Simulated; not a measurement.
# Dielectric response of LiF (110) films, part 7 of 7

How well do thin rocksalt LiF (110) films screen a perpendicular field?

Plane-wave DFT, PBEsol, built-in PAW (the session's first sound run).

So far, equivalent conductor thickness p/(ε₀AE) (Å): step 6 (response with the atoms held, 10 atoms, units 5) 4.06; step 27 (18 atoms, units 9) 7.00; step 32 (24 atoms, units 12) 9.20; step 35 (24 atoms, units 12, ions relaxed) 15.8; step 41 (32 atoms, units 16) 12.1.

### 43. Static ε from the series (continued)

Table of equivalent conductor thickness by distance between the outer atoms:

```
distance between the outer atoms (Å)  equivalent conductor thickness (Å)
                                5.57                                7.05
                                9.81                                10.7
                               15.47                                15.8
```

By hand, from the thinnest and the thickest film: slope = (15.794 − 7.046) / (15.466 − 5.569) = 0.884, so ε = 1/(1 − 0.884) = 8.61. One nm of such a film has the capacitance of 3.9/8.61 = 0.45 nm of SiO₂ (its equivalent oxide thickness).

### 44. A changed input

This step: plane-wave DFT, PBEsol, built-in PAW, but for the change named below.

System of this step: LiF (110), 5 units. The cell holds 10 atoms: 5 Li and 5 F. Cell: a = 2.850 Å, b = 4.030 Å, c = 23.699 Å, α = 90.0°, β = 90.0°, γ = 90.0°. It derives from LiF (rocksalt LiF). Vacuum lies along c.

A run with a changed input: it repeats the earlier run at 0.05 V/Å, 5 units with kpoints.mp_grid.grid from [10, 6, 1] to [12, 8, 1], hamiltonian.xc from pbesol to pbe and scf.mixing.preconditioner to kerker_dos.

Input file input.yaml:

```yaml
crystal:
  lattice:
    - [2.84964033, 0.0, 0.0]
    - [0.0, 4.03, 0.0]
    - [0.0, 0.0, 23.6992806564]
  atoms:
    - { symbol: Li, position: [0.5, 0.5, 0.3875545402] }
    - { symbol: F, position: [0.5, 0.0, 0.3825148876] }
    - { symbol: Li, position: [0.0, 0.0, 0.4369794938] }
    - { symbol: F, position: [0.0, 0.5, 0.4393291691] }
    - { symbol: Li, position: [0.5, 0.5, 0.4999999997] }
    - { symbol: F, position: [0.5, 0.0, 0.5000000011] }
    - { symbol: Li, position: [0.0, 0.0, 0.5630205061] }
    - { symbol: F, position: [0.0, 0.5, 0.5606708309] }
    - { symbol: Li, position: [0.5, 0.5, 0.6124454591] }
    - { symbol: F, position: [0.5, 0.0, 0.6174851124] }
kpoints:
  mp_grid: { grid: [12, 8, 1] }
hamiltonian:
  xc: pbe
scf:
  occupations: { method: fixed }
  convergence: { dr2_threshold: 1.0e-10 }
  mixing: { preconditioner: kerker_dos }
efield:
  axis: 3
  dipole_correction: true
  ramp_position: 0.97
  ramp_width: 0.06
  amplitude: 0.05
output:
  write_potential: true
  write_density: true
  volumetric_format: npy
```

The run is started by

```
$ dft run input.yaml --threads 4 --pin off --max-ram 16384MiB --backend cpu --events-out ev --progress --plain --runs-dir out
```

Numbers of over 12 decimals in the logs are rounded to 6 here.

Log:

```text
[...]
Crystal: 10 atoms, lattice volume = 272.164 Å³
Basis set: ecut = 420 eV, 5335 PW (Γ)
Bands: 35, of which v1, the nominal top of the filled ones, is band 25 counted from 1 (24 counted from 0)
Symmetry: 4 space group operations
k-points: 35 of 96
[...]
SCF iter   1: F=—  HF=-5084.079780 eV  |F-HF|=—  |Δ(HF+E_count)|=         —  Δρ=6.50e-2  dr2=1.22e1  ethr=3.10e-3  p=0.027 e·Å  D=1.77e-2 V/Å  ΔV_dip=-0.42 eV  dr2_dipole=2.16e-4  V_vac-E_F(+/−)=15.34/14.68 eV  ⟨swp⟩=5.6  Hψ=4960  notcnv=0  defer=251
[...]
SCF iter  49: F=-5079.752256 eV  HF=-5079.752256 eV  |F-HF|=8.00e-11  |Δ(HF+E_count)|=   7.04e-9  Δρ=2.07e-8  dr2=1.55e-12  ethr=1.00e-12  p=0.013 e·Å  D=8.52e-3 V/Å  ΔV_dip=-0.20 eV  dr2_dipole=2.04e-13  V_vac-E_F(+/−)=7.49/6.61 eV  ⟨swp⟩=4.9  Hψ=3839  notcnv=0
SCF 1 converged in 49 iterations: F = -5079.752256 eV  dr2 = 1.55e-12
[...]
SCF converged after 49 iterations
[...]
an eigenvalue changed by more than its tolerance at an iteration that met the thresholds in force, so the SCF went on 2 times, its first undamped step at iteration 48: the last check found none over its tolerance
Free energy (F): -5079.752256 eV
[...]
Internal energy: -5079.752256 eV  (E = F + TS)
E sigma→0 (E₀):  -5079.752256 eV
Fermi energy:    -4.410961 eV
Dipole field:    D = 0.008519 V/Å  (p = 0.012813 e·Å, saw-weighted, corrected)
Work function:   not extracted (applied field tilts the vacuum); planar V_es + V_field profile in the machine report
[...]
--- Band table (eV; the first three rows and the last of 35) ---
  k-point 0: bands = [... 21 lower, -5.1075, -4.9939, -4.5438, -4.4110, 1.4708, 1.7497, 2.6489, 3.4041, ... 6 higher]
  k-point 1: bands = [... 21 lower, -5.1222, -4.9868, -4.5495, -4.4165, 1.6042, 1.8815, 2.7923, 3.5437, ... 6 higher]
  k-point 2: bands = [... 21 lower, -5.1612, -4.9799, -4.5629, -4.4295, 1.9944, 2.2674, 3.2200, 3.9588, ... 6 higher]
  k-point 34: bands = [... 21 lower, -5.3246, -5.2661, -5.1947, -4.7501, 4.8408, 5.4081, 6.5148, 7.3316, ... 6 higher]
```

Elapsed: 29 s, on 4 threads of Arm Neoverse V1, shared host; peak memory 0.69 GiB.

This step gave:

- gap on the k-mesh: 5.882 eV
- dipole along the normal: 0.01281 e·Å

```
                     quantity  this run  earlier run  difference
dipole along the normal (e·Å)   0.01281      0.01290     -8.6e-5
       gap on the k-mesh (eV)     5.882        6.002       -0.12
```

What moves beyond 0.01 in its unit (for the dipole 0.5 % and 5e-5 e·Å): gap on the k-mesh (-0.12 eV) and dipole along the normal (-8.57e-05 e·Å).

### 45. The same run with other settings

Another changed input: it repeats the earlier run at 0.05 V/Å, 5 units with scf.n_extra_bands to 32, total_charge to 1 and magnetization to spin_polarized: true.

input.yaml: that of step 44 with these lines changed.

```diff
@@ -17,5 +17,5 @@
 kpoints:
-  mp_grid: { grid: [12, 8, 1] }
+  mp_grid: { grid: [10, 6, 1] }
 hamiltonian:
-  xc: pbe
+  xc: pbesol
 scf:
@@ -23,3 +23,3 @@
   convergence: { dr2_threshold: 1.0e-10 }
-  mixing: { preconditioner: kerker_dos }
+  n_extra_bands: 32
 efield:
@@ -34 +34,4 @@
   volumetric_format: npy
+total_charge: 1
+magnetization:
+  spin_polarized: true
```

Log:

```text
Error: efield: with total_charge ≠ 0 without external_charges — the saw-weighted dipole of a charged cell depends on the ramp position (the isolated-slab reference a dipole correction restores does not exist for a charged slab), so the field energy is ill-defined under the jellium convention; neutralise the cell or drop the efield: block, which crystal.periodic lets a charged slab do
```

Elapsed: 0.02 s, on 4 threads; peak memory 0.032 GiB.

The program refused the input before any cycle.

The program's message: “Error: efield: with total_charge ≠ 0 without external_charges — the saw-weighted dipole of a charged cell depends on the ramp position (the isolated-slab reference a dipole correction restores does no …”

### 46. What came out

* electronic ε from the thickness series: 2.08
* static ε from the thickness series: 8.67
* local electronic ε, middle of 16 units: 2.08

The films give an electronic ε of 2.08 and a static ε of 8.67. The slope of the series and the field inside the thickest film give 2.08 and 2.08, in agreement. Ions raise ε from 2.08 to 8.67. The in-plane lattice constants are held at typed bulk values. Semilocal functionals tend to overestimate the electronic ε a little.

[Logs are printed without paths, hosts, clocks, repeated set-up lines and the standing remarks that a program may print on its own settings, such as how far it seeks lower states.]

[Hosts, paths, dates, database ids (printed as entryN), source tags and the programs' standing remarks are cut or masked in the printed files.]

[Maps of the electrostatic potential energy from the program leave out the sawtooth potential of an applied field or a dipole correction, so their vacuum need not be flat; planar profiles and work functions include it.]
